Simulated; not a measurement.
**Simulated STM of Fe monolayer on Ag(111), started ferromagnetic**

Aim: Tersoff-Hamann images and vacuum spectra of Fe monolayer on Ag(111), started ferromagnetic.

Program: an electronic-structure code. Level of theory: plane-wave DFT, PBE, built-in PAW, in the first sound run; inputs show where later runs differ. Results are calculated unless marked as measured.

## 1. Starting point

The cell holds 10 atoms: 8 Ag and 2 Fe. Cell: a = 5.784 Å, b = 2.892 Å, c = 26.318 Å, α = 90.0°, β = 90.0°, γ = 60.0°. Vacuum lies along c.

## 2. Relaxing the slab

The structure is relaxed first, because levels and dipoles at a surface follow the positions of the outer atoms.

Input file input.yaml:

```yaml
crystal:
  lattice:
    - [5.7841334701, 0.0, 0.0]
    - [1.4460333675, 2.504603262, 0.0]
    - [0.0, 0.0, 26.3184253813]
  atoms:
    - { symbol: Ag, position: [0.33333333, 0.66666667, 0.3229676501] }
    - { symbol: Ag, position: [0.83333333, 0.66666667, 0.3229676501] }
    - { symbol: Ag, position: [0.0, 0.0, 0.4126904419] }
    - { symbol: Ag, position: [0.5, 0.0, 0.4126904419] }
    - { symbol: Ag, position: [0.16666667, 0.33333333, 0.5024132337] }
    - { symbol: Ag, position: [0.66666667, 0.33333333, 0.5024132337] }
    - { symbol: Ag, position: [0.33333333, 0.66666667, 0.5921360255] }
    - { symbol: Ag, position: [0.83333333, 0.66666667, 0.5921360255] }
    - { symbol: Fe, position: [0.0, 0.0, 0.6770323499], spin: 3.0 }
    - { symbol: Fe, position: [0.5, 0.0, 0.6770323499], spin: 3.0 }
magnetization:
  spin_polarized: true
kpoints:
  mp_grid: { grid: [6, 11, 1] }
hamiltonian:
  xc: pbe
scf:
  occupations: { method: fermi_dirac, width: 0.1 }
  convergence: { dr2_threshold: 1.0e-08 }
efield:
  axis: 3
  dipole_correction: true
  ramp_position: 0.97
  ramp_width: 0.06
relax:
  f_tol: 0.015
  max_steps: 90
  constraints: [{ sites: [0, 1, 2, 3] }]
output:
  write_potential: true
  write_density: true
  volumetric_format: npy
```

Command:

```bash
$ dft run input.yaml --threads 4 --pin off --max-ram 12288MiB --backend cpu --events-out ev --progress --plain --runs-dir out
```

Numbers of over 12 decimals in the logs are rounded to 6 here.

The program printed:

```text
Warning: crystal.symmetry: narrowed to the stabiliser of the k-point mesh — unitary ops 4 → 2; excluded 2 operations that carry a point of the 6×11×1 mesh (shift [0, 0, 0]) off the mesh (the run samples exactly the mesh kpoints.mp_grid names, as under crystal.symmetry.detect: false, and its converged state has the mesh's symmetry, not the crystal's; ε∞, the Born charges and the force constants of a linear response (`dielectric:` by the response, `phonons.method: dfpt`) are averaged over those of the crystal's operations that the state keeps within a tolerance, where `mesh_tensors`, `unaveraged_element` or `gamma_mean_max_change_ev_ang2` stands beside them; [rest of the remark cut]
Engine: dft, x86_64-unknown-linux-gnu
Pseudopotentials: kind: paw
Pseudopotential: Ag, paw, valence charge 19, recommended cutoff 420 eV (normal), Ag.paw
Pseudopotential: Fe, paw, valence charge 16, recommended cutoff 420 eV (normal), Fe.paw
Functional definition: PBE
  parameter kappa = 0.804
  parameter beta = 0.066725
  exchange = pbe_x(kappa = kappa, mu = beta*pi^2/3)
  correlation = pbe_c(beta = beta)
Crystal: 10 atoms, lattice volume = 381.274 Å³
Basis set: ecut = 420 eV, 7467 PW (Γ), exchange–correlation on 80×40×360 points (8 copies of the dense FFT grid, shifted against one another)
Bands: 114, of which v1, the nominal top of the filled ones, is band 92 counted from 1 (91 counted from 0)
Symmetry: 2 space group operations
k-points: 34 of 66 (time reversal used)
Non-local potential: Ag, projectors of the file, l = 0: 3, l = 1: 2, l = 2: 2, l = 3: 1
Non-local potential: Fe, projectors of the file, l = 0: 3, l = 1: 2, l = 2: 3, l = 3: 1
PAW form: soft (Blöchl's): semilocal exchange-correlation on the pseudo side does not see the compensation charge
PAW one-centre angular grid: Ag, 590 points (default); XC on 64 Gauss nodes
PAW one-centre angular grid: Fe, 590 points (default); XC on 64 Gauss nodes
Initial density: superposition of atomic densities (neutral atoms: chi_scale 0, normalization atom)
Starting moments: Σ|m| = 6 μB on 2 of 10 sites
Initial wavefunctions: pseudopotential atomic-orbital guess
Functional: x = pbe(κ = 0.804, μ = 0.219515), c = pbe(β = 0.066725)
SCF iter   1: F=—  HF=-69682.790523 eV  |F-HF|=—  |Δ(HF+E_count)|=         —  Δρ=2.68e-2 (↑2.68e-2 ↓2.63e-2)  dr2=4.20e1  dr2_m=1.61e-1  M=5.619 μB ∫|m|=5.998 μB  β_m=1.00  ethr=3.10e-3  p=0.000 e·Å  D=4.69e-9 V/Å  ΔV_dip=-0.00 eV  dr2_dipole=1.61e1  V_vac-E_F(+/−)=5.16/5.16 eV  ⟨swp⟩=6.8  Hψ=30983  notcnv=0  defer=256
Mixer restart at iter 1: flushing history
efield: sawtooth ramp at fractional position 0.9700 (set: `efield.ramp_position`, or a place that a band, a saddle search or an elastic batch's reference lends), width 0.0600; the density the first Hamiltonian is built on has a dipole p = 0.000 e·Å; the dipole correction subtracts the counter field D = 4.69e-9 V/Å, which shifts the + side's vacuum level by -0.00 eV against the − side's; the planar-averaged density in the ramp window peaks in size at 1.2e-5 e/Å³
preconditioner: auto → LDOS  [metal: Δε(μ)=0.014 eV  Ē_g=7.985 eV  σ=0.100 eV  W_gap=0.04  n_scr=72 (ndim 8)  ℏωp=19.4 eV  f_vac=0.519  D(μ)=6.38/eV (n_scr^D=36)]
spin=Collinear: LDOS preconditioning applied to the charge; magnetization (m = ρ↑ − ρ↓) channel mixes plain (no charge-response kernel on spin).
SCF iter   2: F=—  HF=-69680.974473 eV  |F-HF|=—  |Δ(HF+E_count)|=    1.82e0  Δρ=1.23e-2 (↑1.23e-2 ↓1.01e-2)  dr2=1.19e1  dr2_m=2.84e-2  M=5.621 μB ∫|m|=6.241 μB  β_m=0.40  ethr=3.10e-3  p=-0.020 e·Å  D=-9.26e-3 V/Å  ΔV_dip=0.24 eV  dr2_dipole=4.79e0  V_vac-E_F(+/−)=5.07/4.82 eV  ⟨swp⟩=2.0  Hψ=13314  notcnv=0  defer=580
density mixer auto → msr1: a metal under ldos (density of states about μ 1.07 of a free-electron gas's, 72 screened modes)
SCF iter   3: F=—  HF=-69681.101178 eV  |F-HF|=—  |Δ(HF+E_count)|=   1.27e-1  Δρ=4.56e-3 (↑4.56e-3 ↓3.60e-3)  dr2=1.98e-1  dr2_m=2.49e-2  M=5.823 μB ∫|m|=6.521 μB  β_m=0.44  ethr=3.10e-3  p=-0.036 e·Å  D=-1.71e-2 V/Å  ΔV_dip=0.45 eV  dr2_dipole=6.25e-4  V_vac-E_F(+/−)=4.87/4.42 eV  ⟨swp⟩=2.0  Hψ=9680  notcnv=0  defer=578
SCF iter   4: F=—  HF=-69681.337077 eV  |F-HF|=—  |Δ(HF+E_count)|=         —  Δρ=5.21e-3 (↑3.51e-3 ↓5.21e-3)  dr2=3.37e-1  dr2_m=5.28e-2  M=6.070 μB ∫|m|=6.702 μB  β_m=0.44  ethr=1.07e-4  p=-0.029 e·Å  D=-1.36e-2 V/Å  ΔV_dip=0.36 eV  dr2_dipole=2.16e-1  V_vac-E_F(+/−)=4.73/4.38 eV  ⟨swp⟩=2.1  Hψ=12663  notcnv=0  defer=570
SCF iter   5: F=—  HF=-69681.370233 eV  |F-HF|=—  |Δ(HF+E_count)|=   3.32e-2  Δρ=2.77e-3 (↑1.86e-3 ↓2.77e-3)  dr2=1.28e-1  dr2_m=1.31e-2  M=6.065 μB ∫|m|=6.660 μB  β_m=0.66  ethr=1.07e-4  p=-0.020 e·Å  D=-9.40e-3 V/Å  ΔV_dip=0.25 eV  dr2_dipole=8.29e-2  V_vac-E_F(+/−)=4.66/4.41 eV  ⟨swp⟩=1.6  Hψ=8283  notcnv=0  defer=570
SCF iter   6: F=—  HF=-69681.396575 eV  |F-HF|=—  |Δ(HF+E_count)|=   2.63e-2  Δρ=5.22e-4 (↑5.22e-4 ↓4.02e-4)  dr2=3.81e-3  dr2_m=4.23e-4  M=6.056 μB ∫|m|=6.600 μB  β_m=0.83  ethr=6.96e-5  p=-0.005 e·Å  D=-2.45e-3 V/Å  ΔV_dip=0.06 eV  dr2_dipole=2.14e-3  V_vac-E_F(+/−)=4.51/4.45 eV  ⟨swp⟩=1.9  Hψ=9072  notcnv=0  defer=572
SCF iter   7: F=—  HF=-69681.398534 eV  |F-HF|=—  |Δ(HF+E_count)|=   1.96e-3  Δρ=2.20e-4 (↑1.50e-4 ↓2.20e-4)  dr2=6.93e-4  dr2_m=1.39e-5  M=6.054 μB ∫|m|=6.580 μB  β_m=0.71  ethr=2.07e-6  p=0.001 e·Å  D=4.04e-4 V/Å  ΔV_dip=-0.01 eV  dr2_dipole=9.93e-5  V_vac-E_F(+/−)=4.43/4.44 eV  ⟨swp⟩=2.1  Hψ=12712  notcnv=0  defer=572
SCF iter   8: F=—  HF=-69681.398455 eV  |F-HF|=—  |Δ(HF+E_count)|=   7.92e-5  Δρ=5.23e-5 (↑5.23e-5 ↓4.86e-5)  dr2=4.19e-5  dr2_m=1.06e-6  M=6.055 μB ∫|m|=6.579 μB  β_m=0.73  ethr=3.77e-7  p=0.003 e·Å  D=1.25e-3 V/Å  ΔV_dip=-0.03 eV  dr2_dipole=2.24e-7  V_vac-E_F(+/−)=4.41/4.44 eV  ⟨swp⟩=2.0  Hψ=12019  notcnv=0  defer=572
SCF iter   9: F=—  HF=-69681.398460 eV  |F-HF|=—  |Δ(HF+E_count)|=   5.66e-6  Δρ=2.55e-5 (↑2.55e-5 ↓2.10e-5)  dr2=9.81e-6  dr2_m=9.67e-7  M=6.056 μB ∫|m|=6.579 μB  β_m=0.87  ethr=2.28e-8  p=0.003 e·Å  D=1.54e-3 V/Å  ΔV_dip=-0.04 eV  dr2_dipole=3.07e-6  V_vac-E_F(+/−)=4.40/4.44 eV  ⟨swp⟩=2.5  Hψ=14052  notcnv=0  defer=572
SCF iter  10: F=—  HF=-69681.398464 eV  |F-HF|=—  |Δ(HF+E_count)|=   3.90e-6  Δρ=1.54e-5 (↑1.54e-5 ↓1.51e-5)  dr2=6.23e-6  dr2_m=2.93e-8  M=6.056 μB ∫|m|=6.580 μB  β_m=0.68  ethr=5.33e-9  p=0.004 e·Å  D=1.75e-3 V/Å  ΔV_dip=-0.05 eV  dr2_dipole=1.17e-9  V_vac-E_F(+/−)=4.40/4.44 eV  ⟨swp⟩=2.1  Hψ=13015  notcnv=0  defer=572
[...]
SCF iter   4: F=—  HF=-69681.421581 eV  |F-HF|=—  |Δ(HF+E_count)|=   5.57e-4  Δρ=2.41e-4 (↑2.41e-4 ↓1.80e-4)  dr2=3.74e-4  dr2_m=9.87e-5  M=6.054 μB ∫|m|=6.572 μB  β_m=0.59  ethr=9.47e-7  p=0.006 e·Å  D=3.01e-3 V/Å  ΔV_dip=-0.08 eV  dr2_dipole=2.08e-4  V_vac-E_F(+/−)=4.37/4.45 eV  ⟨swp⟩=2.0  Hψ=9921  notcnv=0  defer=558
SCF iter   5: F=—  HF=-69681.421740 eV  |F-HF|=—  |Δ(HF+E_count)|=   1.59e-4  Δρ=5.72e-5 (↑4.65e-5 ↓5.72e-5)  dr2=2.37e-4  dr2_m=3.72e-6  M=6.053 μB ∫|m|=6.573 μB  β_m=0.68  ethr=2.03e-7  p=0.006 e·Å  D=2.66e-3 V/Å  ΔV_dip=-0.07 eV  dr2_dipole=1.71e-4  V_vac-E_F(+/−)=4.38/4.45 eV  ⟨swp⟩=2.0  Hψ=11352  notcnv=0  defer=557
SCF iter   6: F=—  HF=-69681.421756 eV  |F-HF|=—  |Δ(HF+E_count)|=   1.66e-5  Δρ=4.40e-5 (↑4.40e-5 ↓3.55e-5)  dr2=1.38e-4  dr2_m=1.90e-6  M=6.053 μB ∫|m|=6.573 μB  β_m=0.67  ethr=1.29e-7  p=0.005 e·Å  D=2.48e-3 V/Å  ΔV_dip=-0.07 eV  dr2_dipole=9.62e-5  V_vac-E_F(+/−)=4.38/4.45 eV  ⟨swp⟩=1.2  Hψ=7767  notcnv=0  defer=556
SCF iter   7: F=—  HF=-69681.421761 eV  |F-HF|=—  |Δ(HF+E_count)|=   4.46e-6  Δρ=1.43e-5 (↑1.43e-5 ↓1.01e-5)  dr2=3.49e-6  dr2_m=2.26e-7  M=6.053 μB ∫|m|=6.574 μB  β_m=0.66  ethr=7.50e-8  p=0.005 e·Å  D=2.18e-3 V/Å  ΔV_dip=-0.06 eV  dr2_dipole=1.52e-6  V_vac-E_F(+/−)=4.39/4.45 eV  ⟨swp⟩=2.0  Hψ=8990  notcnv=0  defer=556
SCF iter   8: F=—  HF=-69681.421761 eV  |F-HF|=—  |Δ(HF+E_count)|=   3.11e-7  Δρ=5.60e-6 (↑4.69e-6 ↓5.60e-6)  dr2=4.60e-7  dr2_m=2.67e-8  M=6.053 μB ∫|m|=6.574 μB  β_m=0.65  ethr=1.90e-9  p=0.004 e·Å  D=2.10e-3 V/Å  ΔV_dip=-0.06 eV  dr2_dipole=1.55e-7  V_vac-E_F(+/−)=4.39/4.45 eV  ⟨swp⟩=2.0  Hψ=11685  notcnv=0  defer=556
SCF iter   9: F=—  HF=-69681.421761 eV  |F-HF|=—  |Δ(HF+E_count)|=   3.79e-8  Δρ=2.54e-6 (↑2.52e-6 ↓2.54e-6)  dr2=1.75e-7  dr2_m=4.28e-9  M=6.053 μB ∫|m|=6.574 μB  β_m=0.62  ethr=2.50e-10  p=0.004 e·Å  D=2.06e-3 V/Å  ΔV_dip=-0.05 eV  dr2_dipole=7.45e-8  V_vac-E_F(+/−)=4.39/4.45 eV  ⟨swp⟩=2.0  Hψ=12102  notcnv=0  defer=556
SCF iter  10: F=—  HF=-69681.421761 eV  |F-HF|=—  |Δ(HF+E_count)|=   2.23e-9  Δρ=8.44e-7 (↑4.76e-7 ↓8.44e-7)  dr2=1.73e-8  dr2_m=6.97e-10  M=6.053 μB ∫|m|=6.574 μB  β_m=0.68  ethr=9.49e-11  p=0.004 e·Å  D=2.04e-3 V/Å  ΔV_dip=-0.05 eV  dr2_dipole=3.29e-9  V_vac-E_F(+/−)=4.39/4.45 eV  ⟨swp⟩=2.0  Hψ=11254  notcnv=0  defer=555
SCF iter  11: F=—  HF=-69681.421761 eV  |F-HF|=—  |Δ(HF+E_count)|=   1.36e-8  Δρ=9.03e-7 (↑4.42e-7 ↓9.03e-7)  dr2=1.91e-8  dr2_m=5.02e-10  M=6.053 μB ∫|m|=6.574 μB  β_m=0.77  ethr=9.42e-12  p=0.004 e·Å  D=2.03e-3 V/Å  ΔV_dip=-0.05 eV  dr2_dipole=7.16e-9  V_vac-E_F(+/−)=4.39/4.45 eV  ⟨swp⟩=2.0  Hψ=11310  notcnv=0  defer=555
SCF iter  12: F=-69681.421761 eV  HF=-69681.421761 eV  |F-HF|=3.54e-9  |Δ(HF+E_count)|=   5.38e-9  Δρ=2.88e-7 (↑1.66e-7 ↓2.88e-7)  dr2=2.91e-9  dr2_m=8.62e-11  M=6.053 μB ∫|m|=6.574 μB  ethr=5.43e-12  p=0.004 e·Å  D=2.03e-3 V/Å  ΔV_dip=-0.05 eV  dr2_dipole=1.25e-9  V_vac-E_F(+/−)=4.39/4.45 eV  ⟨swp⟩=6.4  Hψ=41911  notcnv=0
SCF 3 converged in 12 iterations: F = -69681.421761 eV  dr2 = 2.91e-9
relax step   3: F+E_penalty+E_count = -69681.42176106 eV  Δ(F+E_penalty+E_count) = -5.634e-3 eV  max|allowed force component| = 9.919e-3 eV/Å  Δτ_max = 0.0687 Å  (12 SCF iters, accepted)
NSCF: frozen V_eff on 34 k-points
the search or the solves at the SCF's close seem to have found levels that the self-consistency loop had missed (the run counts 1). By its estimate they hold under 1e-12 electrons; where the run keeps them, the occupations were computed again with them
WARN: The output density's exchange-correlation potential varies sharply where the density is thin. Do not read a vacuum level from v_tot or v_xc, or from such a field of the output density. On a cell that repeats whose density bears no net charge and no dipole along the vacuum's axis use v_es (v_loc + v_h of the components); under efield.dipole_correction with no amplitude use v_es + v_field, which holds any externa [...]
SCF converged after 12 iterations
Magnetization: 6.0527 μB (95.0264 up, 88.9736 down)
Absolute magnetization: 6.5779 μB (∫|ρ↑−ρ↓|, with the PAW one-centre terms)
Spin contamination: 0.4203 ħ² per cell (⟨S²⟩ above its minimum at these occupations)
Per-site moments (μB) at R_I (Å): [(-0.00268621, 1.192978), (-0.00268621, 1.192978), (-0.00197911, 1.192978), (-0.00197911, 1.192978), (-0.00504602, 1.192978), (-0.00504602, 1.192978), (0.00792857, 1.142175), (0.00792857, 1.142175), (3.074783, 1.142175), (3.074783, 1.142175)]
Free energy (F): -69681.421761 eV
Harris-Foulkes:  -69681.421761 eV  (|F-HF|=3.54e-9)
Internal energy: -69681.183692 eV  (E = F + TS)
E sigma→0 (E₀):  -69681.302726 eV
Entropy (-TS):   -0.238069 eV (-23.807 meV/atom)
Fermi energy:    4.878962 eV
Dipole field:    D = 0.002066 V/Å  (p = 0.004352 e·Å, saw-weighted, corrected)
Work function:   Φ+ = 4.3940 eV   Φ− = 4.4483 eV
Levels:          The Fermi level and band energies are counted from a zero that moves with the ramp; work functions are not
--- Per-component energies (eV) ---
  E_band       = -4633.498153
  E_kinetic    = 4901.248253
  E_local      = -318278.069979  (includes V_loc(G=0)·N_el)
  E_nonlocal   = 1093.419101
  E_hartree    = 156861.858685
  E_xc         = -1705.134925
  E_vxc        = -2169.624353  (∫ρ·V_xc dr)
  E_paw        = -33957.363629  (= ΣΔE_a)
  E_vpaw       = -3904.208827  (= ΣTr[D̂ρ^β])
  E_aug_tail   = 0.004312  (compensation charges beyond the density's cutoff)
  E_efield     = 0.000004  (sawtooth field / dipole correction)
  E_vefield    = 0.023087  (∫n·V_field dr)
  E_ewald      = 121402.854486
  E_smearing   = -0.238069  (= −TS)
  E_closure    = -0.000000  (closes the sum)
  Σ components = -69681.421761   (vs F -69681.421761, Δ=0.00e0)
--- Forces (eV/Å), atoms counted from 1 ---
  atom   1  Ag    -0.00076045     0.00116183    -0.15772934
  atom   2  Ag    -0.00076045     0.00116183    -0.15772934
  atom   3  Ag     0.00213102    -0.00367478     0.15601463
  atom   4  Ag     0.00213102    -0.00367478     0.15601463
  atom   5  Ag     0.00001858     0.00010541    -0.00745623
  atom   6  Ag     0.00001858     0.00010541    -0.00745623
  atom   7  Ag    -0.00102022     0.00188859     0.00991875
  atom   8  Ag    -0.00102022     0.00188859     0.00991875
  atom   9  Fe    -0.00036895     0.00051895    -0.00075659
  atom  10  Fe    -0.00036895     0.00051895    -0.00075659
  max |Σ_I F_I| component: 1.76e-5 eV/Å
--- Band table (eV; the first three rows and the last of 68) ---
  k-point 0 ↑: bands = [... 88 lower, 2.4447, 2.4711, 2.6988, 2.8127, 2.8142, 3.4314, 4.0614, 4.7970, ... 18 higher]
  k-point 1 ↑: bands = [... 88 lower, 2.5099, 2.6094, 2.6441, 2.7135, 2.8094, 3.2180, 4.4134, 4.6279, ... 18 higher]
  k-point 2 ↑: bands = [... 88 lower, 2.4572, 2.5412, 2.6830, 2.8083, 2.8370, 3.4414, 4.4881, 4.9212, ... 18 higher]
  k-point 33 ↓: bands = [... 88 lower, 5.0966, 5.3598, 5.3726, 5.4421, 5.6618, 6.3972, 6.5006, 6.9932, ... 18 higher]
--- Relaxed structure (3 steps of the walk, 3 accepted, 0 SCFs on fresh bases) ---
  F+E_penalty+E_count = -69681.42176106 eV   max|allowed force component| = 9.919e-3 eV/Å
  atoms:
    - { symbol: Ag, position: [0.33333333, 0.66666667, 0.3229676501] }
    - { symbol: Ag, position: [0.833333, 0.66666667, 0.3229676501] }
    - { symbol: Ag, position: [0.0, 0.0, 0.412690] }
    - { symbol: Ag, position: [0.500000, 0, 0.412690] }
    - { symbol: Ag, position: [0.165452, 0.335913, 0.504539] }
    - { symbol: Ag, position: [0.665452, 0.335913, 0.504539] }
    - { symbol: Ag, position: [0.330169, 0.672991, 0.596584] }
    - { symbol: Ag, position: [0.830169, 0.672991, 0.596584] }
    - { symbol: Fe, position: [-0.00284861, 0.00575249, 0.680556] }
    - { symbol: Fe, position: [0.497151, 0.00575249, 0.680556] }
```

The job ended after 7.5 min (4 threads of AMD EPYC 7R43, shared host; peak memory 2.5 GiB; 29 min of CPU time).

Step by step:

```csv
step,energy less that of the first step (eV),largest force component (eV/Å)
1,0.0000,0.2621
2,-0.0177,0.1084
3,-0.0233,0.0099
```

The atoms that moved most (Å):

```csv
atom,dx,dy,dz,length
Ag8,-0.009,0.016,0.117,0.118
Ag7,-0.009,0.016,0.117,0.118
Fe10,-0.008,0.014,0.093,0.094
Fe9,-0.008,0.014,0.093,0.094
Ag6,-0.003,0.006,0.056,0.056
Ag5,-0.003,0.006,0.056,0.056
```

Final coordinates:

```cif
data_structure
_symmetry_space_group_name_H-M 'P 1'
_symmetry_Int_Tables_number 1
_cell_length_a 5.7841
_cell_length_b 2.8921
_cell_length_c 26.3184
_cell_angle_alpha 90.000
_cell_angle_beta 90.000
_cell_angle_gamma 60.000
_cell_volume 381.27
loop_
_atom_site_label
_atom_site_type_symbol
_atom_site_fract_x
_atom_site_fract_y
_atom_site_fract_z
_atom_site_occupancy
Ag1 Ag 0.33333 0.66667 0.32297 1
Ag2 Ag 0.83333 0.66667 0.32297 1
Ag3 Ag 0.00000 0.00000 0.41269 1
Ag4 Ag 0.50000 0.00000 0.41269 1
Ag5 Ag 0.16545 0.33591 0.50454 1
Ag6 Ag 0.66545 0.33591 0.50454 1
Ag7 Ag 0.33017 0.67299 0.59658 1
Ag8 Ag 0.83017 0.67299 0.59658 1
Fe9 Fe 0.99715 0.00575 0.68056 1
Fe10 Fe 0.49715 0.00575 0.68056 1
```

Numbers from this step:

```yaml
energy_at_zero_smearing: -69681.3027 eV
total_moment: 6.053 μB
work_function_upper_face: 4.394 eV
work_function_lower_face: 4.448 eV
dipole_along_the_normal: 0.004352 e·Å
step_between_the_vacuum_levels: -0.05432 eV
```

Site moment by atom:

```csv
atom,site moment (μB)
Ag1,0.00
Ag2,0.00
Ag3,0.00
Ag4,0.00
Ag5,-0.01
Ag6,-0.01
Ag7,0.01
Ag8,0.01
Fe9,3.07
Fe10,3.07
```

The relaxation took 3 steps and lowered the energy by 0.023 eV; the largest force on the free atoms ends at 0.0099 eV/Å.

The work function of the upper face is 4.39 eV.

(Part 1 of 3 ends here.)

[Logs are printed without paths, hosts, clocks, repeated set-up lines and the standing remarks that a program may print on its own settings, such as how far it seeks lower states.]

[Hosts, paths, dates, database ids (printed as entryN), source tags and the programs' standing remarks are cut or masked in the printed files.]
